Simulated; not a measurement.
## Zn3SbN3 (Cm): the gap under strain at three levels

Wanted: gap changes of Zn3SbN3 (Cm) under several strains (per length; ions relaxed at each).

Calculated with an electronic-structure code; a semilocal functional, HSE06 and G0W0, plane waves, PAW.

### Step 1. The starting structure

The structure is monoclinic, space group Cm (No. 8). The conventional cell has a = 6.788 Å, b = 6.566 Å, c = 5.577 Å, α = 90.00°, β = 125.21°, γ = 90.00°. Nearest to Zn lie 3 N at 1.95 to 1.96 Å. Nearest to Zn lie 3 N at 1.97 to 2.00 Å. Nearest to Sb lie 3 N at 2.04 to 2.06 Å. Nearest to N lie 3 Zn at 1.96 to 2.00 Å and 1 Sb at 2.06 Å. Nearest to N lie 3 Zn at 1.95 to 1.97 Å and 1 Sb at 2.04 Å. Farther neighbours and most contacts between anions are not listed.

Structure file:

```
Zn Sb N
1.0
     3.39389   -3.28325    0.00000
     3.39389    3.28325    0.00000
    -3.21560    0.00000    4.55613
Zn Sb N
3 1 3
Direct
  0.64266 0.64266 0.11808
  0.75601 0.31486 0.51983
  0.31486 0.75601 0.51983
  0.06051 0.06051 0.00241
  0.41104 0.94206 0.29988
  0.94206 0.41104 0.29988
  0.69872 0.69872 0.81219
```

The start is the Materials Project's (PBE, PBE+U or r2SCAN) relaxed structure. Spin-orbit coupling is left out unless a step names it.

### Step 2. Unstrained: relaxing the ions

A relaxation at this level of theory: leftover forces would pass straight into the levels.

This step: DFT, PBE, plane waves, PAW; PAW set soft_1.

The input, input.yaml:

```yaml
crystal:
  lattice:
    - [3.3938895471, -3.283248115, 0.0]
    - [3.3938895471, 3.283248115, 0.0]
    - [-3.2155964401, 0.0, 4.5561292986]
  atoms:
    - { symbol: Zn, position: [0.64265811, 0.64265811, 0.11808447] }
    - { symbol: Zn, position: [0.75601403, 0.31486041, 0.51982585] }
    - { symbol: Zn, position: [0.31486041, 0.75601403, 0.51982585] }
    - { symbol: Sb, position: [0.06050886, 0.06050886, 0.00241463] }
    - { symbol: "N", position: [0.41103526, 0.94206134, 0.29988336] }
    - { symbol: "N", position: [0.94206134, 0.41103526, 0.29988336] }
    - { symbol: "N", position: [0.698722, 0.698722, 0.81219049] }
kpoints:
  mp_grid: { grid: [6, 6, 4] }
hamiltonian:
  xc: pbe
  pseudopotentials: { kind: paw, paw: { folder: soft_1 } }
scf:
  occupations: { method: fermi_dirac, width: 0.02 }
relax:
  f_tol: 0.01
```

The run is started by

```bash
> dft run input.yaml --threads 2 --pin off --max-ram 92160MiB --backend cuda --events-out ev --progress --plain --runs-dir out --devices 1 --max-vram 13GiB
```

Numbers of over 12 decimals in the logs are rounded to 6 here.

The log of the run:

```text
GPUs: using 1 of 1 available (devices: 1).
Engine: dft, x86_64-unknown-linux-gnu
Pseudopotentials: kind: paw
Pseudopotential: Zn, paw, valence charge 12, recommended cutoff 420 eV (normal), soft_1/Zn.paw
Pseudopotential: Sb, paw, valence charge 15, recommended cutoff 420 eV (normal), soft_1/Sb.paw
Pseudopotential: N, paw, valence charge 5, recommended cutoff 420 eV (normal), soft_1/N.paw
Functional definition: PBE
  parameter kappa = 0.804
  parameter beta = 0.066725
  exchange = pbe_x(kappa = kappa, mu = beta*pi^2/3)
  correlation = pbe_c(beta = beta)
device memory: the entry about to start is reckoned to put 2.7 GiB on a device that reports 39.4 GiB free (of which the cap on the GPU budget leaves the run 13.0 GiB)
GPU FFT provider: cuFFT
GPU libraries: cuBLAS 13.8.2, cuFFT 12.4.0, cuSOLVER 12.3.4
Crystal: 7 atoms, lattice volume = 101.538 Å³
Basis set: ecut = 420 eV, 1987 PW (Γ), exchange–correlation on 64×64×80 points (8 copies of the dense FFT grid, shifted against one another)
Bands: 40, of which v1, the nominal top of the filled ones, is band 33 counted from 1 (32 counted from 0)
Symmetry: 2 space group operations
Space group: Cm (ITA 8), of the structure as read, at distance tolerance 4.7e-5 Å
k-points: 47 of 144 (time reversal used)
Non-local potential: Zn, projectors of the file, l = 0: 2, l = 1: 2, l = 2: 3, l = 3: 1
Non-local potential: Sb, projectors of the file, l = 0: 2, l = 1: 2, l = 2: 2, l = 3: 1
Non-local potential: N, projectors of the file, l = 0: 2, l = 1: 2, l = 2: 1
PAW form: soft (Blöchl's): semilocal exchange-correlation on the pseudo side does not see the compensation charge
PAW one-centre angular grid: Zn, 590 points (default); XC on 64 Gauss nodes
PAW one-centre angular grid: Sb, 590 points (default); XC on 64 Gauss nodes
PAW one-centre angular grid: N, 110 points (default); XC on 64 Gauss nodes
Initial density: superposition of atomic densities (chi_scale 0.1, normalization cell, long waves kept (reshape's long-wave potential 0.03 eV rms))
Initial wavefunctions: pseudopotential atomic-orbital guess
GPU buffer pool allocated for 40960 grid points (all kernels)
GPU transforms: local potential and band sums: pruned to the plane-wave sphere, on 32×32×40
Functional: x = pbe(κ = 0.804, μ = 0.219515), c = pbe(β = 0.066725)
SCF iter   1: F=—  HF=-17594.624456 eV  |F-HF|=—  |Δ(HF+E_count)|=         —  Δρ=7.69e-2  dr2=7.42e0  ethr=3.10e-3  ⟨swp⟩=6.9  Hψ=8600  notcnv=0
preconditioner: auto → Resta (q_TF=auto, 2.539 Å⁻¹)  ε∞=5.2  [insulator: Δε(μ)=2.150 eV  Ē_g=14.524 eV  σ=0.020 eV  W_gap=1.00  n_scr=30 (ndim 8)  ℏωp=29.9 eV  f_vac=0.006  D(μ)=0.00/eV (n_scr^D=0)  ε∞_Penn≈5.2]
[...]
SCF iter   6: F=—  HF=-17592.769074 eV  |F-HF|=—  |Δ(HF+E_count)|=   1.12e-3  Δρ=2.77e-4  dr2=1.13e-4  ethr=2.35e-6  ⟨swp⟩=2.0  Hψ=3328  notcnv=0  defer=95
SCF iter   7: F=—  HF=-17592.769177 eV  |F-HF|=—  |Δ(HF+E_count)|=   1.03e-4  Δρ=1.41e-4  dr2=2.16e-5  ethr=1.71e-7  ⟨swp⟩=2.0  Hψ=3333  notcnv=0  defer=95
SCF iter   8: F=—  HF=-17592.769181 eV  |F-HF|=—  |Δ(HF+E_count)|=   3.71e-6  Δρ=8.08e-5  dr2=4.21e-6  ethr=3.28e-8  ⟨swp⟩=2.0  Hψ=3359  notcnv=0  defer=95
SCF iter   9: F=-17592.769180 eV  HF=-17592.769180 eV  |F-HF|=2.78e-7  |Δ(HF+E_count)|=   3.56e-7  Δρ=3.72e-5  dr2=9.83e-7  ethr=3.79e-9  ⟨swp⟩=5.0  Hψ=7184  notcnv=0
SCF 1 converged in 9 iterations: F = -17592.769180 eV  dr2 = 9.83e-7
[...]
relax step   1: F+E_penalty+E_count = -17592.76918018 eV  Δ(F+E_penalty+E_count) = +0.000e0 eV  max|allowed force component| = 2.588e-1 eV/Å  Δτ_max = 0.0000 Å  (9 SCF iters, dr2 threshold 2.50e-6 eV, accepted)
[...]
relax step   2: F+E_penalty+E_count = -17592.77341950 eV  Δ(F+E_penalty+E_count) = -4.239e-3 eV  max|allowed force component| = 6.129e-2 eV/Å  Δτ_max = 0.0202 Å  (5 SCF iters, dr2 threshold 4.19e-6 eV, accepted)
[...]
relax step   4: F+E_penalty+E_count = -17592.77405311 eV  Δ(F+E_penalty+E_count) = -8.775e-5 eV  max|allowed force component| = 6.344e-3 eV/Å  Δτ_max = 0.0035 Å  (5 SCF iters, accepted)
SCF converged after 5 iterations
Free energy (F): -17592.774053 eV
Harris-Foulkes:  -17592.774053 eV  (|F-HF|=2.37e-8)
Internal energy: -17592.774053 eV  (E = F + TS)
E sigma→0 (E₀):  -17592.774053 eV
Fermi energy:    9.249051 eV
--- Per-component energies (eV) ---
  E_band       = -45.126653
  E_kinetic    = 986.723922
  E_local      = -8018.572039  (includes V_loc(G=0)·N_el)
  E_nonlocal   = 2958.171501
  E_hartree    = 3086.881874
  E_xc         = -510.169716
  E_vxc        = -466.950679  (∫ρ·V_xc dr)
  E_paw        = -10621.461562  (= ΣΔE_a)
  E_vpaw       = -1678.256892  (= ΣTr[D̂ρ^β])
  E_aug_tail   = 0.002001  (compensation charges beyond the density's cutoff)
  E_ewald      = -5474.350033
  E_smearing   = -0.000000  (= −TS)
  E_closure    = 0.000000  (closes the sum)
  Σ components = -17592.774053   (vs F -17592.774053, Δ=0.00e0)
--- Forces (eV/Å), atoms counted from 1 ---
  atom   1  Zn     0.00276624     0.00000000    -0.00283121
  atom   2  Zn    -0.00053462     0.00149233     0.00167466
  atom   3  Zn    -0.00053462    -0.00149233     0.00167466
  atom   4  Sb     0.00179729     0.00000000     0.00115869
  atom   5  N      0.00146680     0.00054255    -0.00023167
  atom   6  N      0.00146680    -0.00054255    -0.00023167
  atom   7  N     -0.00632964     0.00000000    -0.00126819
  max |Σ_I F_I| component: 9.83e-5 eV/Å
--- Relaxed structure (4 steps of the walk, 4 accepted, 0 SCFs on fresh bases) ---
  F+E_penalty+E_count = -17592.77405311 eV   max|allowed force component| = 6.344e-3 eV/Å
  atoms:
    - { symbol: Zn, position: [0.640141, 0.640141, 0.116410] }
    - { symbol: Zn, position: [0.759450, 0.313097, 0.521601] }
    - { symbol: Zn, position: [0.313097, 0.759450, 0.521601] }
    - { symbol: Sb, position: [0.061507, 0.061507, 0.000724982] }
    - { symbol: N, position: [0.411392, 0.942061, 0.300182] }
    - { symbol: N, position: [0.942061, 0.411392, 0.300182] }
    - { symbol: N, position: [0.698211, 0.698211, 0.811407] }
```

Elapsed: 10 s, on 1 × NVIDIA H100 80GB HBM3 (shared by 6 runs) with 2 threads of AMD EPYC 7R13 (Zen 3), shared host; peak memory 0.98 GiB; 9.3 s of CPU time.

Relaxation path:

| step | energy less that of the first step (eV) | largest force component (eV/Å) |
| --- | --- | --- |
| 1 | 0.0000 | 0.2588 |
| 2 | -0.0042 | 0.0613 |
| 3 | -0.0048 | 0.0189 |
| 4 | -0.0049 | 0.0063 |

Forces are held to the 2 operations that the run works with; a distortion that breaks them can't arise in this run.

The atoms that moved most (Å):

| atom | dx | dy | dz | length |
| --- | --- | --- | --- | --- |
| Zn2 | 0.000 | -0.017 | 0.008 | 0.019 |
| Zn3 | 0.000 | 0.017 | 0.008 | 0.019 |
| Sb4 | 0.012 | 0.000 | -0.008 | 0.014 |
| Zn1 | -0.012 | 0.000 | -0.008 | 0.014 |

### Step 3. Unstrained: PBE

The input, input.yaml:

```yaml
crystal:
  lattice:
    - [3.3938895471, -3.283248115, 0.0]
    - [3.3938895471, 3.283248115, 0.0]
    - [-3.2155964401, 0.0, 4.5561292986]
  atoms:
    - { symbol: Zn, position: [0.6401409604, 0.6401409604, 0.116410275] }
    - { symbol: Zn, position: [0.7594504422, 0.3130973596, 0.5216009281] }
    - { symbol: Zn, position: [0.3130973596, 0.7594504422, 0.5216009281] }
    - { symbol: Sb, position: [0.0615066423, 0.0615066423, 0.000724982] }
    - { symbol: "N", position: [0.4113919126, 0.9420612287, 0.3001819622] }
    - { symbol: "N", position: [0.9420612287, 0.4113919126, 0.3001819622] }
    - { symbol: "N", position: [0.6982114642, 0.6982114642, 0.8114069724] }
kpoints:
  mp_grid: { grid: [6, 6, 6] }
  band_path:
    path:
      - [0.0, 0.0, 0.0]
      - [0.0, 0.0, -0.5]
      - [-0.35449978, 0.35449978, -0.5]
      - [0.35449978, 0.64550022, -0.5]
      - [0.5, 0.5, -0.5]
      - [-0.5, 0.5, 0.0]
      - [0.0, 0.5, -0.5]
      - [0.0, 0.5, 0.0]
      - [-0.25, 0.25, 0.0]
      - [0.0, 0.0, -0.3]
    npoints: 1
hamiltonian:
  xc: pbe
  pseudopotentials: { kind: paw, paw: { folder: soft_1 } }
scf:
  occupations: { method: fermi_dirac, width: 0.02 }
  n_extra_bands: 6
output:
  eigenvalues: true
  forces: true
  stress: true
```

The log of the run:

```text
[...]
GPUs: using 1 of 1 available (devices: 1).
[...]
GPU FFT provider: cuFFT
GPU libraries: cuBLAS 13.8.2, cuFFT 12.4.0, cuSOLVER 12.3.4
Crystal: 7 atoms, lattice volume = 101.538 Å³
Basis set: ecut = 420 eV, 1987 PW (Γ), exchange–correlation on 64×64×80 points (8 copies of the dense FFT grid, shifted against one another)
Bands: 39, of which v1, the nominal top of the filled ones, is band 33 counted from 1 (32 counted from 0)
Symmetry: 2 space group operations
[...]
k-points: 68 of 216 (time reversal used)
[...]
GPU buffer pool allocated for 40960 grid points (all kernels)
[...]
SCF iter   1: F=—  HF=-17594.609606 eV  |F-HF|=—  |Δ(HF+E_count)|=         —  Δρ=7.65e-2  dr2=7.36e0  ethr=3.10e-3  ⟨swp⟩=7.0  Hψ=12071  notcnv=0
[...]
SCF iter  11: F=-17592.774000 eV  HF=-17592.774000 eV  |F-HF|=1.09e-8  |Δ(HF+E_count)|=   5.87e-8  Δρ=3.75e-6  dr2=2.26e-8  ethr=1.52e-10  ⟨swp⟩=12.2  Hψ=12015  notcnv=0
SCF 1 converged in 11 iterations: F = -17592.774000 eV  dr2 = 2.26e-8
[...]
NSCF: frozen V_eff on 10 k-points
SCF converged after 11 iterations
Free energy (F): -17592.774000 eV
[...]
Internal energy: -17592.774000 eV  (E = F + TS)
E sigma→0 (E₀):  -17592.774000 eV
Fermi energy:    9.227942 eV
[...]
--- Forces (eV/Å), atoms counted from 1 ---
  atom   1  Zn     0.00238814     0.00000000    -0.00299327
  atom   2  Zn    -0.00041146     0.00209615     0.00155017
  atom   3  Zn    -0.00041146    -0.00209615     0.00155017
  atom   4  Sb     0.00304505     0.00000000     0.00160986
  atom   5  N      0.00096307    -0.00088243    -0.00056740
  atom   6  N      0.00096307     0.00088243    -0.00056740
  atom   7  N     -0.00649254     0.00000000    -0.00059332
  max |Σ_I F_I| component: 4.39e-5 eV/Å
--- Stress (GPa, compression-positive) ---
        2.871782       0.000000      -0.018837
        0.000000       2.807269       0.000000
       -0.018838       0.000000       2.722735
  P = ⅓ Tr σ = 2.8006 GPa (28.006 kbar)
--- Band table (eV; the first three rows and the last of 68) ---
  k-point 0: bands = [... 29 lower, 5.9630, 7.2993, 7.6457, 7.9672, 10.8870, 11.8016, 12.5200, 12.9592, ... 2 higher]
  k-point 1: bands = [... 29 lower, 6.2368, 7.3708, 7.6485, 8.1585, 10.2939, 12.1856, 12.1914, 12.9601, ... 2 higher]
  k-point 2: bands = [... 29 lower, 6.7247, 7.3163, 7.5664, 8.4090, 9.9483, 11.4964, 12.0131, 13.2530, ... 2 higher]
  k-point 67: bands = [... 29 lower, 7.2979, 7.4022, 7.9853, 8.4180, 11.7317, 12.5252, 13.1185, 13.2991, ... 2 higher]
```

Run time: 8.5 s. Hardware: 1 × NVIDIA H100 80GB HBM3 (shared by 6 runs) with 2 threads; peak memory 0.97 GiB; 11 s of CPU time.

Numbers from this step:

- pressure: 2.801 GPa
- gap: 1.378 eV
- valence top at: k = (-0.250, 0.250, 0.000)
- conduction bottom at: k = (0.000, 0.000, -0.300)
- least direct gap: 1.524 eV

The gap is indirect, with the least direct gap 0.15 eV higher.

### Step 4. Unstrained: G0W0

G0W0 replaces the xc potential by the self-energy, built once from these orbitals. Only a window of levels is corrected, while the sums run over the empty bands that the input names. This step takes PAW set soft_1 files.

This step: G0W0 on PBE, plane waves, PAW; PAW set soft_1.

input.yaml, the sections that differ from step 3:

```yaml
kpoints:
  mp_grid: { grid: [4, 4, 4] }
scf:
  occupations: { method: fixed }
gw:
  n_empty_bands: 381
  ecut_chi: 140
  qp_bands: [v2, c2]
  qp_kpoints: band_edges
  screening: { model: contour_deformation }
# crystal, hamiltonian: as in step 3
# output: removed
```

The log of the run:

```text
GPUs: using 1 of 1 available (devices: 1).
[...]
GPU FFT provider: cuFFT
GPU libraries: cuBLAS 13.8.2, cuFFT 12.4.0, cuSOLVER 12.3.4
Crystal: 7 atoms, lattice volume = 101.538 Å³
Basis set: ecut = 420 eV, 1987 PW (Γ)
Bands: 40, of which v1, the nominal top of the filled ones, is band 33 counted from 1 (32 counted from 0)
Symmetry: 2 space group operations
[...]
k-points: 24 of 64 (time reversal used)
[...]
GPU buffer pool allocated for 40960 grid points (all kernels)
[...]
SCF iter   1: F=—  HF=-17594.609615 eV  |F-HF|=—  |Δ(HF+E_count)|=         —  Δρ=7.64e-2  dr2=7.36e0  ethr=3.10e-3  ⟨swp⟩=4.8  Hψ=3776  notcnv=0  defer=118
[...]
SCF iter  12: F=-17592.772278 eV  HF=-17592.772278 eV  |F-HF|=9.73e-9  |Δ(HF+E_count)|=   2.57e-9  Δρ=4.43e-6  dr2=1.88e-8  ethr=1.52e-10  ⟨swp⟩=9.4  Hψ=4276  notcnv=0
SCF 1 converged in 12 iterations: F = -17592.772278 eV  dr2 = 1.88e-8
[...]
NSCF: frozen V_eff on 24 k-points, pencils in batches of 32, up to order 160
[...]
G₀W₀ screening: q 1/24
[... further progress lines ...]
[...]
SCF converged after 12 iterations
Free energy (F): -17592.772278 eV
[...]
Internal energy: -17592.772278 eV  (E = F + TS)
E sigma→0 (E₀):  -17592.772278 eV
Fermi energy:    8.550276 eV
[...]
--- Band table (eV; the first three rows and the last of 24) ---
  k-point 0: bands = [... 29 lower, 5.9639, 7.3000, 7.6465, 7.9681, 10.8869, 11.8020, 12.5202, 12.9595, ... 3 higher]
  k-point 1: bands = [... 29 lower, 6.4808, 7.3721, 7.6283, 8.3398, 9.9931, 11.8479, 12.2082, 13.0860, ... 3 higher]
  k-point 2: bands = [... 29 lower, 7.0293, 7.2148, 7.4060, 8.2658, 10.3503, 11.1397, 11.4941, 13.4393, ... 3 higher]
  k-point 23: bands = [... 29 lower, 7.2988, 7.4029, 7.9862, 8.4192, 11.7320, 12.5254, 13.1186, 13.2995, ... 3 higher]
--- G₀W₀: contour deformation, 7 samples at zero and on the imaginary axis and 2 off it, 64 q-points, 381 empty bands' worth ---
  eigenvalues of the whole cell's RPA ε∞ on this k-mesh (on a slab, of 1 + 4πα/V) = 7.2848, 8.3065, 8.3306; static W/v taken at q = 0 is 0.125662
  gw.qp_kpoints: band_edges: 19 of 24 stored k-points solved, in 1 pass; an edge of the gap read off the rows below is read off those points alone
    valence top: of the k-points left out ik 16 came nearest to being solved in a further pass, in band 33 (counted from 1, as in the quasiparticle table): it holds the edge there only if its correction is more favourable than any solved in that band by at least 0.495 eV; those differ by 0.110 eV
    conduction bottom: of the k-points left out ik 11 came nearest to being solved in a further pass, in band 34 (counted from 1, as in the quasiparticle table): it holds the edge there only if its correction is more favourable than any solved in that band by at least 0.824 eV; those differ by 0.250 eV
    ik  band        ε_KS         Σx   Σc(E_QP)       V_xc       Z   E_QP_lin       E_QP  E_QP is
     0    32      7.6465   -25.1541     3.7253   -20.8166  0.7282     7.0251     7.0345  root
     0    33      7.9681   -25.3142     3.5570   -21.1374  0.7346     7.3396     7.3484  root
     0    34     10.8869   -10.6948    -3.6193   -14.4917  0.7784    11.0650    11.0645  root
     0    35     11.8020   -13.2216    -3.4782   -16.9685  0.7593    12.0721    12.0707  root
     1    32      7.6283   -25.1843     3.7558   -20.8390  0.7267     7.0302     7.0388  root
     1    33      8.3398   -23.5565     2.9172   -20.1018  0.7405     7.7967     7.8023  root
     1    34      9.9931   -11.5943    -3.1950   -14.9383  0.7808    10.1424    10.1422  root
     1    35     11.8479   -10.4195    -4.0058   -14.6955  0.7617    12.1198    12.1181  root
[...]
23    32      7.9862   -26.5777     3.9604   -22.0301  0.7281     7.3912     7.3990  root
    23    33      8.4192   -25.8256     3.6737   -21.6424  0.7275     7.9043     7.9098  root
    23    34     11.7320    -9.2981    -4.0335   -13.5888  0.7654    11.9905    11.9892  root
    23    35     12.5254   -10.1060    -4.2237   -14.6342  0.7465    12.8327    12.8299  root
```

Elapsed: 61 s, on 1 × NVIDIA H100 80GB HBM3 (shared by 6 runs) with 2 threads; peak memory 2.1 GiB; 100 s of CPU time.

Numbers from this step:

```yaml
bands_summed: 414
rpa_eps_infinity_on_this_mesh_eigenvalues: 7.285, 8.307, 8.331
plane_waves_in_the_screening_matrix: 401
q_points_in_the_mesh: 64
g0w0_gap_on_the_mesh: 2.134 eV
k_of_the_valence_top: 0.25, -0.25, 0
k_of_the_conduction_bottom: 0, 0, 0.25
starting_gap_on_the_mesh: 1.443 eV
z_at_the_valence_top: 0.7393
z_at_the_conduction_bottom: 0.7808
least_direct_g0w0_gap_on_the_computed_points: 2.340 eV
```

The gap on the mesh goes from 1.44 eV to 2.13 eV, a correction of +0.69 eV. Between the two edge states, bare exchange in place of the xc potential would open the gap by 7.03 eV, and correlation takes back 6.34 eV. The start differs from the 1.38 eV found before because this mesh misses an edge.

(Part 1 of 4 ends here.)

[Paths, hosts, dates, memory and timing lines, banners, echoed tables and standing remarks are left out of the program output.]

[Logs are printed without paths, hosts, clocks, repeated set-up lines and the standing remarks that a program may print on its own settings, such as how far it seeks lower states.]

[Runs of the session that timed out or met a known fault of the program may be left out.]

[Cells called generated may have been cut or substituted from an entry of the Crystallography Open Database or the Materials Project.]

[Hosts, paths, dates, database ids (printed as entryN), source tags and the programs' standing remarks are cut or masked in the printed files.]
